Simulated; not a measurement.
# Simulated STM of Cu(331)

Aim: Tersoff-Hamann images and vacuum spectra of Cu(331).

Calculated with an electronic-structure code; plane-wave DFT, PBE, built-in PAW, in the first sound run; inputs show where later runs differ.

## (1) The structure

The cell holds 11 atoms: 11 Cu. Its edges and angles: a = 2.553 Å, b = 5.708 Å, c = 25.282 Å, α = 90.0°, β = 90.0°, γ = 102.9°. Vacuum lies along c.

## (2) Relaxation

The structure is relaxed first, because levels and dipoles at a surface follow the positions of the outer atoms.

input.yaml

```yaml
crystal:
  lattice:
    - [2.55265548, 0.0, 0.0]
    - [-1.27632774, 5.56338364, 0.0]
    - [0.0, 0.0, 25.2819079927]
  atoms:
    - { symbol: Cu, position: [0.05263158, 0.10526316, 0.3362088021] }
    - { symbol: Cu, position: [0.73684211, 0.47368421, 0.3689670416] }
    - { symbol: Cu, position: [0.42105263, 0.84210526, 0.4017252812] }
    - { symbol: Cu, position: [0.10526316, 0.21052632, 0.4344835208] }
    - { symbol: Cu, position: [0.78947368, 0.57894737, 0.4672417604] }
    - { symbol: Cu, position: [0.47368421, 0.94736842, 0.5] }
    - { symbol: Cu, position: [0.15789474, 0.31578947, 0.5327582396] }
    - { symbol: Cu, position: [0.84210526, 0.68421053, 0.5655164792] }
    - { symbol: Cu, position: [0.52631579, 0.05263158, 0.5982747188] }
    - { symbol: Cu, position: [0.21052632, 0.42105263, 0.6310329584] }
    - { symbol: Cu, position: [0.89473684, 0.78947368, 0.6637911979] }
kpoints:
  mp_grid: { grid: [11, 5, 1] }
hamiltonian:
  xc: pbe
scf:
  occupations: { method: fermi_dirac, width: 0.1 }
  convergence: { dr2_threshold: 1.0e-08 }
efield:
  axis: 3
  dipole_correction: true
  ramp_position: 0.97
  ramp_width: 0.06
relax:
  f_tol: 0.015
  max_steps: 90
  constraints: [{ sites: [0, 1, 2] }]
output:
  write_potential: true
  write_density: true
  volumetric_format: npy
```

Launch:

```console
$ dft run input.yaml --threads 4 --pin off --max-ram 6144MiB --backend cpu --events-out ev --progress --plain --runs-dir out
```

Numbers of over 12 decimals in the logs are rounded to 6 here.

Log:

```text
Warning: crystal.symmetry: narrowed to the stabiliser of the k-point mesh — unitary ops 2 → 1; excluded 1 operation that carries a point of the 11×5×1 mesh (shift [0, 0, 0]) off the mesh (the run samples exactly the mesh kpoints.mp_grid names, as under crystal.symmetry.detect: false, and its converged state has the mesh's symmetry, not the crystal's; ε∞, the Born charges and the force constants of a linear response (`dielectric:` by the response, `phonons.method: dfpt`) are averaged over those of the crystal's operations that the state keeps within a tolerance, where `mesh_tensors`, `unaveraged_element` or `gamma_mean_max_change_ev_ang2` stands beside them; [rest of the remark cut]
Engine: dft, x86_64-unknown-linux-gnu
Pseudopotentials: kind: paw
Pseudopotential: Cu, paw, valence charge 19, recommended cutoff 420 eV (normal), Cu.paw
Functional definition: PBE
  parameter kappa = 0.804
  parameter beta = 0.066725
  exchange = pbe_x(kappa = kappa, mu = beta*pi^2/3)
  correlation = pbe_c(beta = beta)
Crystal: 11 atoms, lattice volume = 359.039 Å³
Basis set: ecut = 420 eV, 7063 PW (Γ), exchange–correlation on 36×80×360 points (8 copies of the dense FFT grid, shifted against one another)
Bands: 126, of which v1, the nominal top of the filled ones, is band 105 counted from 1 (104 counted from 0)
Symmetry: 1 space group operations
k-points: 28 of 55 (time reversal used)
Non-local potential: Cu, projectors of the file, l = 0: 3, l = 1: 2, l = 2: 3, l = 3: 1
PAW form: soft (Blöchl's): semilocal exchange-correlation on the pseudo side does not see the compensation charge
PAW one-centre angular grid: Cu, 590 points (default); XC on 64 Gauss nodes
Initial density: superposition of atomic densities (neutral atoms: chi_scale 0, normalization atom), corrected by the library's trained network
Initial wavefunctions: pseudopotential atomic-orbital guess
Functional: x = pbe(κ = 0.804, μ = 0.219515), c = pbe(β = 0.066725)
SCF iter   1: F=—  HF=-72874.199916 eV  |F-HF|=—  |Δ(HF+E_count)|=         —  Δρ=1.39e-3  dr2=4.69e-2  ethr=1.77e-3  p=0.000 e·Å  D=3.25e-10 V/Å  ΔV_dip=-0.00 eV  dr2_dipole=9.72e-9  V_vac-E_F(+/−)=4.37/4.37 eV  ⟨swp⟩=7.3  Hψ=14496  notcnv=0  defer=169
efield: sawtooth ramp at fractional position 0.9700 (set: `efield.ramp_position`, or a place that a band, a saddle search or an elastic batch's reference lends), width 0.0600; the density the first Hamiltonian is built on has a dipole p = 0.000 e·Å; the dipole correction subtracts the counter field D = 3.25e-10 V/Å, which shifts the + side's vacuum level by -0.00 eV against the − side's; the planar-averaged density in the ramp window peaks in size at 5.4e-6 e/Å³
preconditioner: auto → LDOS  [metal: Δε(μ)=0.059 eV  Ē_g=8.192 eV  σ=0.100 eV  W_gap=0.14  n_scr=72 (ndim 8)  ℏωp=21.6 eV  f_vac=0.593  D(μ)=3.31/eV (n_scr^D=20)  β→1.0]
SCF iter   2: F=—  HF=-72874.218279 eV  |F-HF|=—  |Δ(HF+E_count)|=   1.84e-2  Δρ=3.54e-3  dr2=2.91e-2  ethr=2.24e-5  p=0.000 e·Å  D=1.45e-5 V/Å  ΔV_dip=-0.00 eV  dr2_dipole=9.20e-9  V_vac-E_F(+/−)=4.42/4.42 eV  ⟨swp⟩=2.2  Hψ=7168  notcnv=0  defer=252
SCF iter   3: F=—  HF=-72874.212331 eV  |F-HF|=—  |Δ(HF+E_count)|=   5.95e-3  Δρ=6.10e-4  dr2=1.54e-3  ethr=1.39e-5  p=0.000 e·Å  D=8.73e-6 V/Å  ΔV_dip=-0.00 eV  dr2_dipole=6.45e-9  V_vac-E_F(+/−)=4.42/4.42 eV  ⟨swp⟩=2.0  Hψ=4790  notcnv=0  defer=252
SCF iter   4: F=—  HF=-72874.212292 eV  |F-HF|=—  |Δ(HF+E_count)|=   3.89e-5  Δρ=4.54e-4  dr2=6.47e-4  ethr=7.38e-7  p=0.000 e·Å  D=3.30e-6 V/Å  ΔV_dip=-0.00 eV  dr2_dipole=1.50e-9  V_vac-E_F(+/−)=4.41/4.41 eV  ⟨swp⟩=2.0  Hψ=4950  notcnv=0  defer=252
SCF iter   5: F=—  HF=-72874.212319 eV  |F-HF|=—  |Δ(HF+E_count)|=   2.66e-5  Δρ=2.53e-4  dr2=1.36e-4  ethr=3.10e-7  p=0.000 e·Å  D=1.18e-6 V/Å  ΔV_dip=-0.00 eV  dr2_dipole=7.03e-9  V_vac-E_F(+/−)=4.41/4.41 eV  ⟨swp⟩=2.0  Hψ=4924  notcnv=0  defer=252
SCF iter   6: F=—  HF=-72874.212301 eV  |F-HF|=—  |Δ(HF+E_count)|=   1.81e-5  Δρ=5.31e-5  dr2=7.62e-6  ethr=6.52e-8  p=0.000 e·Å  D=7.83e-7 V/Å  ΔV_dip=-0.00 eV  dr2_dipole=6.10e-11  V_vac-E_F(+/−)=4.41/4.41 eV  ⟨swp⟩=2.0  Hψ=4917  notcnv=0  defer=252
SCF iter   7: F=—  HF=-72874.212221 eV  |F-HF|=—  |Δ(HF+E_count)|=   7.97e-5  Δρ=1.48e-5  dr2=9.05e-7  ethr=3.65e-9  p=0.000 e·Å  D=7.68e-7 V/Å  ΔV_dip=-0.00 eV  dr2_dipole=2.92e-10  V_vac-E_F(+/−)=4.41/4.41 eV  ⟨swp⟩=2.0  Hψ=5141  notcnv=0  defer=252
SCF iter   8: F=—  HF=-72874.212225 eV  |F-HF|=—  |Δ(HF+E_count)|=   3.98e-6  Δρ=1.56e-5  dr2=6.02e-7  ethr=4.33e-10  p=0.000 e·Å  D=5.15e-7 V/Å  ΔV_dip=-0.00 eV  dr2_dipole=6.78e-10  V_vac-E_F(+/−)=4.41/4.41 eV  ⟨swp⟩=2.2  Hψ=5018  notcnv=0  defer=252
SCF iter   9: F=—  HF=-72874.212225 eV  |F-HF|=—  |Δ(HF+E_count)|=   2.36e-7  Δρ=4.15e-6  dr2=5.07e-8  ethr=2.88e-10  p=0.000 e·Å  D=1.08e-7 V/Å  ΔV_dip=-0.00 eV  dr2_dipole=6.97e-11  V_vac-E_F(+/−)=4.41/4.41 eV  ⟨swp⟩=2.0  Hψ=4857  notcnv=0  defer=252
SCF iter  10: F=-72874.212225 eV  HF=-72874.212225 eV  |F-HF|=5.48e-8  |Δ(HF+E_count)|=   1.89e-7  Δρ=1.47e-6  dr2=7.05e-9  ethr=4.78e-12  p=0.000 e·Å  D=2.38e-7 V/Å  ΔV_dip=-0.00 eV  dr2_dipole=9.04e-12  V_vac-E_F(+/−)=4.42/4.42 eV  ⟨swp⟩=9.5  Hψ=24068  notcnv=0
SCF 1 converged in 10 iterations: F = -72874.212225 eV  dr2 = 7.05e-9
  greatest PAW one-centre occupation: 1.000 electrons in one spin orbital (limit 2), on the Cu atom at site 10 (counted from 0), in its partial waves of l = 0
relax step   1: F+E_penalty+E_count = -72874.21222489 eV  Δ(F+E_penalty+E_count) = +0.000e0 eV  max|allowed force component| = 3.852e-1 eV/Å  Δτ_max = 0.0000 Å  (10 SCF iters, accepted)
Initial density: handed on by an earlier stage of this run
Initial wavefunctions: those handed on with the density
iter 1 solved again at ethr=3.21e-6 eV; its pass at ethr=3.10e-3 eV (dr2=6.70e-3 eV) is discarded
SCF iter   1: F=—  HF=-72874.232528 eV  |F-HF|=—  |Δ(HF+E_count)|=         —  Δρ=1.90e-3  dr2=6.65e-3  ethr=3.21e-6  p=0.000 e·Å  D=1.29e-7 V/Å  ΔV_dip=-0.00 eV  dr2_dipole=5.56e-6  V_vac-E_F(+/−)=4.41/4.41 eV  ⟨swp⟩=2.8  Hψ=10832  notcnv=0  defer=281
efield: sawtooth ramp at fractional position 0.9700 (set: `efield.ramp_position`, or a place that a band, a saddle search or an elastic batch's reference lends), width 0.0600; the density the first Hamiltonian is built on has a dipole p = 0.000 e·Å; the dipole correction subtracts the counter field D = 1.29e-7 V/Å, which shifts the + side's vacuum level by -0.00 eV against the − side's; the planar-averaged density in the ramp window peaks in size at 2.3e-6 e/Å³
[...]
SCF iter  11: F=-72874.242736 eV  HF=-72874.242736 eV  |F-HF|=8.26e-8  |Δ(HF+E_count)|=   1.17e-7  Δρ=1.60e-6  dr2=8.25e-9  ethr=4.78e-12  p=-0.003 e·Å  D=-1.45e-3 V/Å  ΔV_dip=0.04 eV  dr2_dipole=1.03e-9  V_vac-E_F(+/−)=4.45/4.41 eV  ⟨swp⟩=7.2  Hψ=24263  notcnv=0
SCF 3 converged in 11 iterations: F = -72874.242736 eV  dr2 = 8.25e-9
relax step   3: F+E_penalty+E_count = -72874.24273611 eV  Δ(F+E_penalty+E_count) = -1.313e-2 eV  max|allowed force component| = 5.549e-2 eV/Å  Δτ_max = 0.0809 Å  (11 SCF iters, accepted)
SCF iter   1: F=—  HF=-72874.244005 eV  |F-HF|=—  |Δ(HF+E_count)|=         —  Δρ=7.22e-4  dr2=1.03e-3  ethr=5.27e-6  p=-0.003 e·Å  D=-1.45e-3 V/Å  ΔV_dip=0.04 eV  dr2_dipole=7.01e-5  V_vac-E_F(+/−)=4.45/4.41 eV  ⟨swp⟩=3.1  Hψ=6351  notcnv=0  defer=284
efield: sawtooth ramp at fractional position 0.9700 (set: `efield.ramp_position`, or a place that a band, a saddle search or an elastic batch's reference lends), width 0.0600; the density the first Hamiltonian is built on has a dipole p = -0.003 e·Å; the dipole correction subtracts the counter field D = -1.45e-3 V/Å, which shifts the + side's vacuum level by +0.04 eV against the − side's; the planar-averaged density in the ramp window peaks in size at 3.5e-6 e/Å³
preconditioner: auto → LDOS  [metal: Δε(μ)=0.007 eV  Ē_g=8.257 eV  σ=0.100 eV  W_gap=0.02  n_scr=72 (ndim 8)  ℏωp=21.6 eV  f_vac=0.593  D(μ)=3.22/eV (n_scr^D=20)  β→1.0]
SCF iter   2: F=—  HF=-72874.243623 eV  |F-HF|=—  |Δ(HF+E_count)|=   3.82e-4  Δρ=4.10e-4  dr2=4.44e-4  ethr=4.94e-7  p=-0.002 e·Å  D=-1.18e-3 V/Å  ΔV_dip=0.03 eV  dr2_dipole=6.72e-7  V_vac-E_F(+/−)=4.44/4.41 eV  ⟨swp⟩=2.0  Hψ=6507  notcnv=0  defer=284
SCF iter   3: F=—  HF=-72874.243628 eV  |F-HF|=—  |Δ(HF+E_count)|=   4.65e-6  Δρ=5.35e-4  dr2=6.23e-4  ethr=2.12e-7  p=-0.002 e·Å  D=-1.18e-3 V/Å  ΔV_dip=0.03 eV  dr2_dipole=4.73e-7  V_vac-E_F(+/−)=4.44/4.41 eV  ⟨swp⟩=2.1  Hψ=6115  notcnv=0  defer=284
SCF iter   4: F=—  HF=-72874.243526 eV  |F-HF|=—  |Δ(HF+E_count)|=   1.01e-4  Δρ=1.68e-4  dr2=6.63e-5  ethr=2.12e-7  p=-0.002 e·Å  D=-1.20e-3 V/Å  ΔV_dip=0.03 eV  dr2_dipole=3.12e-7  V_vac-E_F(+/−)=4.44/4.41 eV  ⟨swp⟩=2.0  Hψ=5152  notcnv=0  defer=284
SCF iter   5: F=—  HF=-72874.243551 eV  |F-HF|=—  |Δ(HF+E_count)|=   2.49e-5  Δρ=7.57e-5  dr2=1.20e-5  ethr=3.17e-8  p=-0.002 e·Å  D=-1.20e-3 V/Å  ΔV_dip=0.03 eV  dr2_dipole=3.41e-9  V_vac-E_F(+/−)=4.44/4.41 eV  ⟨swp⟩=2.0  Hψ=5525  notcnv=0  defer=284
SCF iter   6: F=—  HF=-72874.243479 eV  |F-HF|=—  |Δ(HF+E_count)|=   7.24e-5  Δρ=1.61e-5  dr2=5.70e-7  ethr=5.72e-9  p=-0.002 e·Å  D=-1.21e-3 V/Å  ΔV_dip=0.03 eV  dr2_dipole=7.47e-9  V_vac-E_F(+/−)=4.44/4.41 eV  ⟨swp⟩=2.0  Hψ=4789  notcnv=0  defer=284
SCF iter   7: F=—  HF=-72874.243479 eV  |F-HF|=—  |Δ(HF+E_count)|=   3.33e-7  Δρ=7.20e-6  dr2=1.27e-7  ethr=2.73e-10  p=-0.002 e·Å  D=-1.21e-3 V/Å  ΔV_dip=0.03 eV  dr2_dipole=3.46e-9  V_vac-E_F(+/−)=4.44/4.41 eV  ⟨swp⟩=3.0  Hψ=7533  notcnv=0  defer=284
SCF iter   8: F=—  HF=-72874.243479 eV  |F-HF|=—  |Δ(HF+E_count)|=   4.99e-8  Δρ=4.85e-6  dr2=5.68e-8  ethr=6.09e-11  p=-0.002 e·Å  D=-1.21e-3 V/Å  ΔV_dip=0.03 eV  dr2_dipole=1.05e-9  V_vac-E_F(+/−)=4.44/4.41 eV  ⟨swp⟩=2.1  Hψ=4700  notcnv=0  defer=284
SCF iter   9: F=-72874.243479 eV  HF=-72874.243479 eV  |F-HF|=1.15e-8  |Δ(HF+E_count)|=   8.53e-9  Δρ=1.10e-6  dr2=4.09e-9  ethr=4.78e-12  p=-0.002 e·Å  D=-1.21e-3 V/Å  ΔV_dip=0.03 eV  dr2_dipole=2.43e-10  V_vac-E_F(+/−)=4.44/4.41 eV  ⟨swp⟩=8.1  Hψ=25149  notcnv=0
SCF 4 converged in 9 iterations: F = -72874.243479 eV  dr2 = 4.09e-9
relax step   4: F+E_penalty+E_count = -72874.24347902 eV  Δ(F+E_penalty+E_count) = -7.429e-4 eV  max|allowed force component| = 4.125e-3 eV/Å  Δτ_max = 0.0112 Å  (9 SCF iters, accepted)
NSCF: frozen V_eff on 28 k-points
the band table was solved once a step of the walk had ended and its energy, with any forces and stress, was formed, with the checks that follow a solve (18369 applications of the Hamiltonian). They found nothing against the state; the energy, forces and stress were not computed again (output.eigenvalues in the input reference)
WARN: The output density's exchange-correlation potential varies sharply where the density is thin. Do not read a vacuum level from v_tot or v_xc, or from such a field of the output density. On a cell that repeats whose density bears no net charge and no dipole along the vacuum's axis use v_es (v_loc + v_h of the components); under efield.dipole_correction with no amplitude use v_es + v_field, which holds any externa [...]
SCF converged after 9 iterations
Free energy (F): -72874.243479 eV
Harris-Foulkes:  -72874.243479 eV  (|F-HF|=1.15e-8)
Internal energy: -72874.136276 eV  (E = F + TS)
E sigma→0 (E₀):  -72874.189878 eV
Entropy (-TS):   -0.107203 eV (-9.746 meV/atom)
Fermi energy:    3.272941 eV
Dipole field:    D = -0.001229 V/Å  (p = -0.002438 e·Å, saw-weighted, corrected)
Work function:   Φ+ = 4.4424 eV   Φ− = 4.4113 eV
Levels:          The Fermi level and band energies are counted from a zero that moves with the ramp; work functions are not
--- Per-component energies (eV) ---
  E_band       = -6738.130561
  E_kinetic    = 3296.230020
  E_local      = -524673.743254  (includes V_loc(G=0)·N_el)
  E_nonlocal   = 4303.369499
  E_hartree    = 258297.626290
  E_xc         = -978.359237
  E_vxc        = -1261.894009  (∫ρ·V_xc dr)
  E_paw        = -18306.215715  (= ΣΔE_a)
  E_vpaw       = -4997.330794  (= ΣTr[D̂ρ^β])
  E_aug_tail   = 0.003010  (compensation charges beyond the density's cutoff)
  E_efield     = 0.000001  (sawtooth field / dipole correction)
  E_vefield    = 0.002875  (∫n·V_field dr)
  E_ewald      = 205186.953111
  E_smearing   = -0.107203  (= −TS)
  E_closure    = 0.000000  (closes the sum)
  Σ components = -72874.243479   (vs F -72874.243479, Δ=0.00e0)
--- Forces (eV/Å), atoms counted from 1 ---
  atom   1  Cu    -0.00128826     0.03992589     0.38989494
  atom   2  Cu    -0.00024707     0.03945323    -0.09504225
  atom   3  Cu     0.00180651    -0.07945249    -0.29194306
  atom   4  Cu    -0.00008692     0.00069754    -0.00017464
  atom   5  Cu    -0.00021258     0.00045427     0.00150953
  atom   6  Cu    -0.00038715    -0.00023712    -0.00116687
  atom   7  Cu    -0.00031115    -0.00224234    -0.00108064
  atom   8  Cu     0.00000417     0.00201106     0.00374280
  atom   9  Cu     0.00029715    -0.00138577     0.00064960
  atom  10  Cu     0.00039436     0.00121186    -0.00224245
  atom  11  Cu     0.00003138    -0.00044291    -0.00412476
  max |Σ_I F_I| component: 2.22e-5 eV/Å
--- Band table (eV; the first three rows and the last of 28) ---
  k-point 0: bands = [... 101 lower, 1.8756, 1.8798, 2.0121, 2.0634, 2.4131, 2.4255, 3.2778, 3.3599, ... 17 higher]
  k-point 1: bands = [... 101 lower, 1.7877, 1.8806, 1.8974, 1.9679, 2.4238, 3.1931, 3.3658, 3.8264, ... 17 higher]
  k-point 2: bands = [... 101 lower, 1.7466, 1.7629, 1.9023, 1.9270, 2.2532, 2.9057, 3.4997, 4.4740, ... 17 higher]
  k-point 27: bands = [... 101 lower, 3.5478, 3.8073, 3.9241, 4.8622, 4.9836, 5.1734, 5.8892, 6.3492, ... 17 higher]
--- Relaxed structure (4 steps of the walk, 4 accepted, 0 SCFs on fresh bases) ---
  F+E_penalty+E_count = -72874.24347902 eV   max|allowed force component| = 4.125e-3 eV/Å
  atoms:
    - { symbol: Cu, position: [0.05263158, 0.10526316, 0.336209] }
    - { symbol: Cu, position: [0.736842105, 0.473684, 0.368967] }
    - { symbol: Cu, position: [0.421053, 0.842105, 0.401725] }
    - { symbol: Cu, position: [0.106451, 0.211797, 0.434427] }
    - { symbol: Cu, position: [0.791820, 0.581991, 0.467696] }
    - { symbol: Cu, position: [0.477422, 0.952262, 0.500783] }
    - { symbol: Cu, position: [0.161719, 0.320170, 0.533653] }
    - { symbol: Cu, position: [0.847035, 0.690432, 0.566080] }
    - { symbol: Cu, position: [0.534920, 0.065306, 0.600978] }
    - { symbol: Cu, position: [0.215309, 0.425847, 0.633145] }
    - { symbol: Cu, position: [0.899403, 0.793551, 0.661203] }
```

Run time: 1.8 min. Hardware: 4 threads of Intel Xeon Platinum 8375C at 2.90GHz (Ice Lake), shared host; peak memory 1.7 GiB.

Relaxation path:

| step | energy less that of the first step (eV) | largest force component (eV/Å) |
| --- | --- | --- |
| 1 | 0.0000 | 0.3852 |
| 2 | -0.0174 | 0.2479 |
| 3 | -0.0305 | 0.0555 |
| 4 | -0.0313 | 0.0041 |

The atoms that moved most (Å):

| atom | dx | dy | dz | length |
| --- | --- | --- | --- | --- |
| Cu9 | 0.006 | 0.071 | 0.068 | 0.098 |
| Cu11 | 0.007 | 0.023 | -0.065 | 0.070 |
| Cu10 | 0.006 | 0.027 | 0.053 | 0.060 |
| Cu8 | 0.005 | 0.035 | 0.014 | 0.038 |
| Cu6 | 0.003 | 0.027 | 0.020 | 0.034 |
| Cu7 | 0.004 | 0.024 | 0.023 | 0.034 |
| Cu5 | 0.002 | 0.017 | 0.011 | 0.021 |
| Cu4 | 0.001 | 0.007 | -0.001 | 0.007 |

This step gave:

| Quantity | Value |
| --- | --- |
| energy at zero smearing | -72874.1899 eV |
| work function, upper face | 4.442 eV |
| work function, lower face | 4.411 eV |
| dipole along the normal | -0.002438 e·Å |
| step between the vacuum levels | 0.03107 eV |

The relaxation took 4 steps and lowered the energy by 0.031 eV; the largest force on the free atoms ends at 0.0041 eV/Å.

The work function of the upper face is 4.44 eV.

(Part 1 of 3 ends here.)

[Logs are printed without paths, hosts, clocks, repeated set-up lines and the standing remarks that a program may print on its own settings, such as how far it seeks lower states.]

[Hosts, paths, dates, database ids (printed as entryN), source tags and the programs' standing remarks are cut or masked in the printed files.]
